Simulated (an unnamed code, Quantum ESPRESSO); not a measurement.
# AlCd in the L10 ordering: electron–phonon coupling with Quantum ESPRESSO

Aim: mode couplings and λ of AlCd in the L10 ordering by double-delta sums in Quantum ESPRESSO. The first relaxation steps of the session are not shown, so no cell shown is the starting entry, unless a step says so.

Program: the unnamed code and Quantum ESPRESSO 7.5. Level of theory: DFT PBE, scalar-relativistic, plane waves, PAW, in the first sound run; inputs show where later runs differ. Results are calculated unless marked as measured.

The structure was built from a prototype and need not be the compound's stable phase.

**1. The cell after earlier relaxation steps**

It takes space group P4/mmm (No. 123, tetragonal). The conventional cell has a = 3.058 Å, b = 3.058 Å, c = 4.287 Å, α = 90.00°, β = 90.00°, γ = 90.00°. Al has 8 Cd at 3.04 Å and 4 Al at 3.06 Å nearest. Cd has 8 Al at 3.04 Å and 4 Cd at 3.06 Å nearest. Farther neighbours are not listed.

Coordinates:

```cif
data_structure
_symmetry_space_group_name_H-M 'P 1'
_symmetry_Int_Tables_number 1
_cell_length_a 3.0576
_cell_length_b 3.0576
_cell_length_c 4.2869
_cell_angle_alpha 90.000
_cell_angle_beta 90.000
_cell_angle_gamma 90.000
_cell_volume 40.08
loop_
_atom_site_label
_atom_site_type_symbol
_atom_site_fract_x
_atom_site_fract_y
_atom_site_fract_z
_atom_site_occupancy
Al1 Al 0.00000 0.00000 0.00000 1
Cd2 Cd 0.50000 0.50000 0.50000 1
```

**2. Tight relaxation**

Phonons are second derivatives about the minimum, so the remaining forces must be small: the thresholds are tightened. Earlier relaxation steps are not shown.

input.yaml

```yaml
crystal:
  lattice:
    - [3.0575530096, 0.0, 0.0]
    - [0.0, 3.0575530096, 0.0]
    - [0.0, 0.0, 4.286884107]
  atoms:
    - { symbol: Al, position: [0.0, 0.0, 0.0] }
    - { symbol: Cd, position: [0.5, 0.5, 0.5] }
kpoints:
  mp_grid: { grid: [10, 10, 8] }
hamiltonian:
  xc: pbe
scf:
  occupations: { method: methfessel_paxton, width: 0.2 }
output:
  forces: true
  stress: true
  eigenvalues: true
relax:
  adjacent_minimum: "off"
  f_tol: 0.001
  max_steps: 60
  cell: { stress_tol: 0.01 }
```

Launch:

```console
$ dft run input.yaml --threads 4 --pin off --max-ram 8192MiB --backend cpu --events-out ev --progress --plain --runs-dir out
```

Numbers of over 12 decimals in the logs are rounded to 6 here.

The program printed:

```text
[the first part of the log is left out]
  E_hartree    = 1799.905591
  E_xc         = -216.291489
  E_vxc        = -250.419602  (∫ρ·V_xc dr)
  E_paw        = -4548.765498  (= ΣΔE_a)
  E_vpaw       = -541.002452  (= ΣTr[D̂ρ^β])
  E_aug_tail   = 0.000011  (compensation charges beyond the density's cutoff)
  E_ewald      = -2574.008142
  E_smearing   = -0.001217  (= −TS)
  E_closure    = 0.000000  (closes the sum)
  Σ components = -8791.631942   (vs F -8791.631942, Δ=0.00e0)
--- Forces (eV/Å), atoms counted from 1 ---
  atom   1  Al    -0.00000000    -0.00000000     0.00000000
  atom   2  Cd     0.00000000     0.00000000     0.00000000
  max |Σ_I F_I| component: 2.52e-29 eV/Å
--- Stress (GPa, compression-positive) ---
       -0.000511       0.000000       0.000000
        0.000000      -0.000511       0.000000
        0.000000       0.000000      -0.002582
  P = ⅓ Tr σ = -0.0012 GPa (-0.012 kbar)
--- Band table (eV; the first three rows and the last of 105) ---
  k-point 0: bands = ["-91.9200", "-52.9623", "-52.9598", "-52.9598", "1.3945", "1.4824", "1.7422", "2.3917", "2.3917", "2.5954", "9.3404", "11.2637", "16.4582", "16.4582", "17.9296", "20.0672"]
  k-point 1: bands = ["-91.9200", "-52.9623", "-52.9598", "-52.9598", "1.4842", "1.5331", "1.7498", "2.3872", "2.3872", "2.5957", "8.1045", "12.7128", "16.6075", "16.6075", "17.9123", "20.1105"]
  k-point 2: bands = ["-91.9200", "-52.9624", "-52.9598", "-52.9598", "1.4887", "1.7446", "1.9704", "2.3763", "2.3763", "2.5963", "6.4526", "14.9950", "17.0449", "17.0449", "17.8701", "20.2271"]
  k-point 104: bands = ["-91.9174", "-52.9824", "-52.9824", "-52.9586", "1.5380", "1.8246", "1.8246", "2.4951", "2.9451", "10.8505", "11.4988", "11.4988", "11.8794", "11.8794", "12.3301", "13.6571"]
--- Relaxed structure (4 steps of the walk, 4 accepted, 1 SCFs on fresh bases) ---
  F+E_penalty+E_count = -8791.63194223 eV   max|allowed force component| = 1.265e-29 eV/Å   (the final SCF, on the basis selected at the relaxed cell)
  cell:  # Å, volume = 40.1422 Å³
    - [3.064958, 0, 0.0]
    - [0, 3.064958, 0.0]
    - [0.0, 0.0, 4.273190]
  atoms:
    - { symbol: Al, position: [0, 0, 0.0] }
    - { symbol: Cd, position: [0.5, 0.5, 0.5] }
```

It took 4.6 s on 4 threads of Arm Neoverse V1, shared host; peak memory 0.38 GiB.

Relaxation path:

```
step  energy less that of the first step (eV)  largest force component (eV/Å)  pressure (GPa)  volume (Å³)
   1                                   0.0000                          0.0000            0.05        40.08
   2                                   0.0000                          0.0000            0.00        40.12
   3                                   0.0000                          0.0000           -0.02        40.15
   4                                   0.0000                          0.0000            0.00        40.14
   5                                  -0.0001                          0.0000            0.00        40.14
```

The log counts 1 steps on a newly chosen plane-wave basis, not all of them marked here; energy and pressure can jump at such steps.

```
conventional cell, symmetrised  before  after  change
                         a (Å)   3.058  3.065  +0.2 %
                         b (Å)   3.058  3.065  +0.2 %
                         c (Å)   4.287  4.273  -0.3 %
              volume (Å³/atom)   20.04  20.07  +0.2 %
```

Final coordinates:

```xyz
2
Lattice="3.0650 0.0000 0.0000 0.0000 3.0650 0.0000 0.0000 0.0000 4.2732" Properties=species:S:1:pos:R:3 pbc="T T T"
Al    0.0000    0.0000    0.0000
Cd    1.5325    1.5325    2.1366
```

Numbers from this step:

```yaml
pressure: -0.001201 GPa
volume_per_atom: 20.07 Å³
metallic_on_mesh: yes
gap_on_the_k_mesh: 0 eV
```

The largest force is now zero by symmetry and the largest stress component 0.0026 GPa.

**3. Ground state with pw.x**

ph.x needs a tightly converged ground state on the same k mesh; the cell is that of the step before.

This step: DFT PBE, scalar-relativistic, plane waves, GBRV ultrasoft pseudopotentials (Quantum ESPRESSO 7.5).

pw.in

```
&CONTROL
  calculation = 'scf'
  prefix      = 'x'
  outdir      = './tmp'
  pseudo_dir  = './pseudo'
  tprnfor     = .true.
  tstress     = .true.
/
&SYSTEM
  ibrav       = 6
  celldm(1)   = 5.79193047
  celldm(3)   = 1.39420855
  nat         = 2
  ntyp        = 2
  ecutwfc     = 45.0
  ecutrho     = 360.0
  occupations = 'smearing'
  smearing    = 'mp'
  degauss     = 0.01469973
  nbnd        = 17
/
&ELECTRONS
  conv_thr    = 1.0d-11
  mixing_beta = 0.5
/
ATOMIC_SPECIES
 Al     26.9815  Al.upf
 Cd    112.4140  Cd.upf
ATOMIC_POSITIONS crystal
 Al     0.000000000   0.000000000   0.000000000
 Cd     0.500000000   0.500000000   0.500000000
K_POINTS automatic
 8 8 6 0 0 0
```

Launch:

```console
$ OMP_NUM_THREADS=1 mpirun -n 4 pw.x -nk 4 -in pw.in > pw.x.log
```

The program printed:

```text
Program PWSCF v.7.5

     This program is part of the open-source Quantum ESPRESSO suite
     for quantum simulation of materials; please cite
         "P. Giannozzi et al., J. Phys.:Condens. Matter 21 395502 (2009);
         "P. Giannozzi et al., J. Phys.:Condens. Matter 29 465901 (2017);
         "P. Giannozzi et al., J. Chem. Phys. 152 154105 (2020);
     in publications or presentations arising from this work. More details at

     G-vector sticks info
     --------------------
     sticks:   dense  smooth     PW     G-vecs:    dense   smooth      PW
     Sum         965     481    145                31213    11083    1939

     Using Slab Decomposition

     bravais-lattice index     =            6
     lattice parameter (alat)  =       5.7919  a.u.
     unit-cell volume          =     270.8930 (a.u.)^3
     number of atoms/cell      =            2
     number of atomic types    =            2
     number of electrons       =        15.00
     number of Kohn-Sham states=           17
     kinetic-energy cutoff     =      45.0000  Ry
     charge density cutoff     =     360.0000  Ry
     scf convergence threshold =      1.0E-11
     mixing beta               =       0.5000
     number of iterations used =            8  plain     mixing
     Exchange-correlation= SLA  PW   PBE  PBE
                           (   1   4   3   4   0   0   0)

     celldm(1)=   5.791930  celldm(2)=   0.000000  celldm(3)=   1.394209
     celldm(4)=   0.000000  celldm(5)=   0.000000  celldm(6)=   0.000000

     crystal axes: (cart. coord. in units of alat)
               a(1) = (   1.000000   0.000000   0.000000 )
               a(2) = (   0.000000   1.000000   0.000000 )
               a(3) = (   0.000000   0.000000   1.394209 )

     reciprocal axes: (cart. coord. in units 2 pi/alat)
               b(1) = (  1.000000  0.000000  0.000000 )
               b(2) = (  0.000000  1.000000  0.000000 )
               b(3) = (  0.000000  0.000000  0.717253 )

     PseudoPot. # 1 for Al read from file:
     ./pseudo/Al.upf
     Pseudo is Ultrasoft + core correction, Zval =  3.0
     Using radial grid of  893 points,  3 beta functions with:
                l(1) =   0
                l(2) =   1
                l(3) =   2
     Q(r) pseudized with  8 coefficients,  rinner =    0.900   0.900   0.900
                                                       0.900   0.900

     PseudoPot. # 2 for Cd read from file:
     ./pseudo/Cd.upf
     Pseudo is Ultrasoft + core correction, Zval = 12.0
     Using radial grid of  889 points,  6 beta functions with:
                l(1) =   0
                l(2) =   0
                l(3) =   1
                l(4) =   1
                l(5) =   2
                l(6) =   2
     Q(r) pseudized with  6 coefficients,  rinner =    1.000   1.000   1.000
                                                       1.000   1.000

     atomic species   valence    mass     pseudopotential
     Al                3.00    26.98150     Al( 1.00)
     Cd               12.00   112.41400     Cd( 1.00)

     16 Sym. Ops., with inversion, found

   Cartesian axes

     site n.     atom                  positions (alat units)
         1        Al     tau(   1) = (   0.0000000   0.0000000   0.0000000  )
         2        Cd     tau(   2) = (   0.5000000   0.5000000   0.6971043  )

     number of k points=    60  Methfessel-Paxton smearing, width (Ry)=  0.0147
                       cart. coord. in units 2pi/alat
        k(    1) = (   0.0000000   0.0000000   0.0000000), wk =   0.0052083
        k(    2) = (   0.0000000   0.0000000   0.1195421), wk =   0.0104167
        k(    3) = (   0.0000000   0.0000000   0.2390843), wk =   0.0104167
        k(    4) = (   0.0000000   0.0000000  -0.3586264), wk =   0.0052083
        k(    5) = (   0.0000000   0.1250000   0.0000000), wk =   0.0208333
        k(    6) = (   0.0000000   0.1250000   0.1195421), wk =   0.0416667
        k(    7) = (   0.0000000   0.1250000   0.2390843), wk =   0.0416667
        k(    8) = (   0.0000000   0.1250000  -0.3586264), wk =   0.0208333
        k(    9) = (   0.0000000   0.2500000   0.0000000), wk =   0.0208333
        k(   10) = (   0.0000000   0.2500000   0.1195421), wk =   0.0416667
        k(   11) = (   0.0000000   0.2500000   0.2390843), wk =   0.0416667
        k(   12) = (   0.0000000   0.2500000  -0.3586264), wk =   0.0208333
        k(   13) = (   0.0000000   0.3750000   0.0000000), wk =   0.0208333
        k(   14) = (   0.0000000   0.3750000   0.1195421), wk =   0.0416667
        k(   15) = (   0.0000000   0.3750000   0.2390843), wk =   0.0416667
        k(   16) = (   0.0000000   0.3750000  -0.3586264), wk =   0.0208333
[...]
k(   53) = (   0.3750000  -0.5000000   0.0000000), wk =   0.0208333
        k(   54) = (   0.3750000  -0.5000000   0.1195421), wk =   0.0416667
        k(   55) = (   0.3750000  -0.5000000   0.2390843), wk =   0.0416667
        k(   56) = (   0.3750000  -0.5000000  -0.3586264), wk =   0.0208333
        k(   57) = (  -0.5000000  -0.5000000   0.0000000), wk =   0.0052083
        k(   58) = (  -0.5000000  -0.5000000   0.1195421), wk =   0.0104167
        k(   59) = (  -0.5000000  -0.5000000   0.2390843), wk =   0.0104167
        k(   60) = (  -0.5000000  -0.5000000  -0.3586264), wk =   0.0052083

     Dense  grid:    31213 G-vectors     FFT dimensions: (  36,  36,  50)

     Smooth grid:    11083 G-vectors     FFT dimensions: (  25,  25,  36)

     Initial potential from superposition of free atoms

     starting charge      14.4975, renormalised to      15.0000

     negative rho (up, down):  2.296E-02 0.000E+00
     Starting wfcs are   13 randomized atomic wfcs +    4 random wfcs

     Self-consistent Calculation

     iteration #  1     ecut=    45.00 Ry     beta= 0.50
     Davidson diagonalization with overlap
     ethr =  1.00E-02,  avg # of iterations =  5.5

     negative rho (up, down):  2.197E-02 0.000E+00

     total energy              =    -121.34383355 Ry
     estimated scf accuracy    <       0.17934204 Ry

     iteration #  2     ecut=    45.00 Ry     beta= 0.50
     Davidson diagonalization with overlap
     ethr =  1.20E-03,  avg # of iterations =  2.2

     negative rho (up, down):  2.252E-02 0.000E+00

     total energy              =    -121.40275659 Ry
     estimated scf accuracy    <       0.02664996 Ry

     iteration #  3     ecut=    45.00 Ry     beta= 0.50
     Davidson diagonalization with overlap
     ethr =  1.78E-04,  avg # of iterations =  1.7

     negative rho (up, down):  2.279E-02 0.000E+00

[...]
-0.2561  -0.1194   0.1433   0.7960   0.7960   0.9948   7.6946   9.6552
    14.8159  14.8159  16.3737  18.4216  23.2021  23.4692  23.4692  23.6176
    23.6176

          k = 0.0000 0.0000 0.1195 (  1389 PWs)   bands (ev):

    -0.1163  -0.0144   0.1600   0.7880   0.7880   0.9952   5.9021  11.8253
    15.0819  15.0819  16.3408  18.4934  21.1396  21.1396  22.5849  23.1825
    26.2360

          k = 0.0000 0.0000 0.2391 (  1381 PWs)   bands (ev):

    -0.1102   0.1544   0.7449   0.7720   0.7720   0.9960   3.8115  15.0140
    15.8380  15.8380  16.2742  18.6599  19.1056  19.1056  21.3627  22.4988
    23.7937

          k = 0.0000 0.0000-0.3586 (  1378 PWs)   bands (ev):

    -0.1071   0.1639   0.7641   0.7641   0.9964   1.6584   2.4326  16.2405
    16.6342  16.6342  17.7366  17.8851  17.8851  18.5253  19.7882  22.1855
    22.2562

          k = 0.0000 0.1250 0.0000 (  1391 PWs)   bands (ev):

    -0.0828   0.0084   0.2409   0.6966   0.8041   0.9399   8.0359   9.8254
    12.3344  15.0915  17.2817  20.1786  20.4030  21.5140  23.6911  23.7233
    23.8172

          k = 0.0000 0.1250 0.1195 (  1378 PWs)   bands (ev):

    -0.0568   0.1855   0.2597   0.7273   0.7964   0.9405   6.1982  11.9780
    12.6130  15.3502  17.1490  18.6944  20.4684  21.3615  22.7926  23.7662
    26.1937

          k = 0.0000 0.1250 0.2391 (  1374 PWs)   bands (ev):

    -0.0455   0.2587   0.4977   0.7809   0.9416   1.1511   4.0977  13.1108
    15.2204  16.0771  16.3212  17.8367  19.3842  20.5097  22.0455  23.5654
    25.1116

          k = 0.0000 0.1250-0.3586 (  1372 PWs)   bands (ev):

    -0.0416   0.2678   0.5314   0.7733   0.9421   2.0941   2.6456  13.6404
    15.4013  16.7980  17.5391  18.2485  18.5765  19.0799  21.4223  22.2723
    24.6004

          k = 0.0000 0.2500 0.0000 (  1380 PWs)   bands (ev):

[...]
24.6777

          k = 0.0000 0.2500 0.1195 (  1376 PWs)   bands (ev):

[...]
24.4967

          k = 0.0000 0.2500 0.2391 (  1380 PWs)   bands (ev):

[...]
24.1380

          k = 0.0000 0.2500-0.3586 (  1380 PWs)   bands (ev):

[...]
24.3372

          k = 0.0000 0.3750 0.0000 (  1378 PWs)   bands (ev):

[...]
26.0522

          k = 0.0000 0.3750 0.1195 (  1391 PWs)   bands (ev):

[...]
25.2798

          k = 0.0000 0.3750 0.2391 (  1378 PWs)   bands (ev):

[...]
24.2452

          k = 0.0000 0.3750-0.3586 (  1380 PWs)   bands (ev):

[...]
24.1058

          k = 0.0000-0.5000 0.0000 (  1368 PWs)   bands (ev):

[...]
k = 0.0000-0.5000 0.1195 (  1380 PWs)   bands (ev):

[...]
k = 0.0000-0.5000 0.2391 (  1388 PWs)   bands (ev):

[...]
k = 0.0000-0.5000-0.3586 (  1392 PWs)   bands (ev):

[...]
k = 0.1250 0.1250 0.0000 (  1393 PWs)   bands (ev):

[...]
k = 0.1250 0.1250 0.1195 (  1374 PWs)   bands (ev):

[...]
k = 0.1250 0.1250 0.2391 (  1372 PWs)   bands (ev):

[...]
k = 0.1250 0.1250-0.3586 (  1368 PWs)   bands (ev):

[...]
k = 0.1250 0.2500 0.0000 (  1388 PWs)   bands (ev):

[...]
k = 0.1250 0.2500-0.3586 (  1378 PWs)   bands (ev):

[...]
k = 0.1250 0.3750-0.3586 (  1378 PWs)   bands (ev):

[...]
k = 0.1250-0.5000 0.0000 (  1372 PWs)   bands (ev):

[...]
k = 0.1250-0.5000 0.1195 (  1380 PWs)   bands (ev):

[...]
k = 0.1250-0.5000 0.2391 (  1388 PWs)   bands (ev):

[...]
k = 0.1250-0.5000-0.3586 (  1380 PWs)   bands (ev):

[...]
k = 0.2500 0.2500 0.1195 (  1385 PWs)   bands (ev):

[...]
k = 0.2500 0.2500 0.2391 (  1372 PWs)   bands (ev):

[...]
k = 0.2500 0.2500-0.3586 (  1370 PWs)   bands (ev):

[...]
k = 0.2500 0.3750 0.0000 (  1386 PWs)   bands (ev):

[...]
k = 0.2500 0.3750 0.1195 (  1382 PWs)   bands (ev):

[...]
k = 0.2500 0.3750 0.2391 (  1378 PWs)   bands (ev):

[...]
k = 0.2500 0.3750-0.3586 (  1378 PWs)   bands (ev):

[...]
k = 0.2500-0.5000 0.0000 (  1378 PWs)   bands (ev):

[...]
k = 0.2500-0.5000 0.1195 (  1380 PWs)   bands (ev):

[...]
k = 0.2500-0.5000 0.2391 (  1386 PWs)   bands (ev):

[...]
k = 0.2500-0.5000-0.3586 (  1380 PWs)   bands (ev):

[...]
k = 0.3750 0.3750 0.0000 (  1382 PWs)   bands (ev):

[...]
k = 0.3750 0.3750 0.1195 (  1384 PWs)   bands (ev):

[...]
k = 0.3750 0.3750 0.2391 (  1385 PWs)   bands (ev):

[...]
k = 0.3750 0.3750-0.3586 (  1384 PWs)   bands (ev):

[...]
k = 0.3750-0.5000 0.0000 (  1376 PWs)   bands (ev):

[...]
20.5943

          k = 0.3750-0.5000 0.1195 (  1388 PWs)   bands (ev):

[...]
23.1324

          k = 0.3750-0.5000 0.2391 (  1384 PWs)   bands (ev):

[...]
26.0695

          k = 0.3750-0.5000-0.3586 (  1396 PWs)   bands (ev):

[...]
25.8093

          k =-0.5000-0.5000 0.0000 (  1384 PWs)   bands (ev):

    -0.1202   0.3538   0.3538   0.7331   1.3458   7.4714   7.4714   8.9467
     9.5437  13.8454  15.5746  15.5746  16.9243  17.5608  17.5608  18.8818
    19.5447

          k =-0.5000-0.5000 0.1195 (  1400 PWs)   bands (ev):

    -0.1066   0.3203   0.3203   0.7735   1.3459   7.7843   7.7843   8.9994
     9.7030  13.2980  13.9155  13.9155  15.1748  19.5018  19.5018  19.9168
    21.7933

          k =-0.5000-0.5000 0.2391 (  1404 PWs)   bands (ev):

    -0.0792   0.2558   0.2558   0.8559   1.3461   8.6752   8.6752   9.1257
    10.1895  11.8536  11.8536  12.4499  13.1406  22.2570  22.3342  22.3342
    25.2270

          k =-0.5000-0.5000-0.3586 (  1400 PWs)   bands (ev):

    -0.0654   0.2246   0.2246   0.8980   1.3462   9.2038   9.8776   9.8776
    10.2588  10.2588  10.7143  12.0642  12.0826  24.3066  24.3066  25.2129
    25.2169

     the Fermi energy is     9.4838 ev

!    total energy              =    -121.40787976 Ry
     estimated scf accuracy    <          3.5E-12 Ry
     smearing contrib. (-TS)   =      -0.00001490 Ry
     internal energy E=F+TS    =    -121.40786486 Ry

     The total energy is F=E-TS. E is the sum of the following terms:
     one-electron contribution =     -32.38141522 Ry
     hartree contribution      =      29.18103567 Ry
     xc contribution           =     -43.60533769 Ry
     ewald contribution        =     -74.60214762 Ry

     convergence has been achieved in   9 iterations

     negative rho (up, down):  2.305E-02 0.000E+00

     Forces acting on atoms (cartesian axes, Ry/au):

     atom    1 type  1   force =     0.00000000    0.00000000    0.00000000
     atom    2 type  2   force =     0.00000000    0.00000000    0.00000000

     Total force =     0.000000     Total SCF correction =     0.000000

     Computing stress (Cartesian axis) and pressure

     negative rho (up, down):  2.305E-02 0.000E+00
          total   stress  (Ry/bohr**3)                   (kbar)     P=        2.21
  -0.00007842   0.00000000   0.00000000          -11.54        0.00        0.00
   0.00000000  -0.00007842   0.00000000            0.00      -11.54        0.00
   0.00000000   0.00000000   0.00020194            0.00        0.00       29.71

     Writing all to output data dir ./tmp/x.save/ :
     XML data file, charge density, pseudopotentials, collected wavefunctions

   JOB DONE.
```

Numbers from this step:

```
pressure : 0.2210 GPa
```

With these potentials, mesh and smearing the cell is at 0.22 GPa.

(Part 1 of 5 ends here.)

[Logs are printed without paths, hosts, clocks, repeated set-up lines and the standing remarks that a program may print on its own settings, such as how far it seeks lower states.]

[Hosts, paths, dates, database ids (printed as entryN), source tags and the programs' standing remarks are cut or masked in the printed files.]
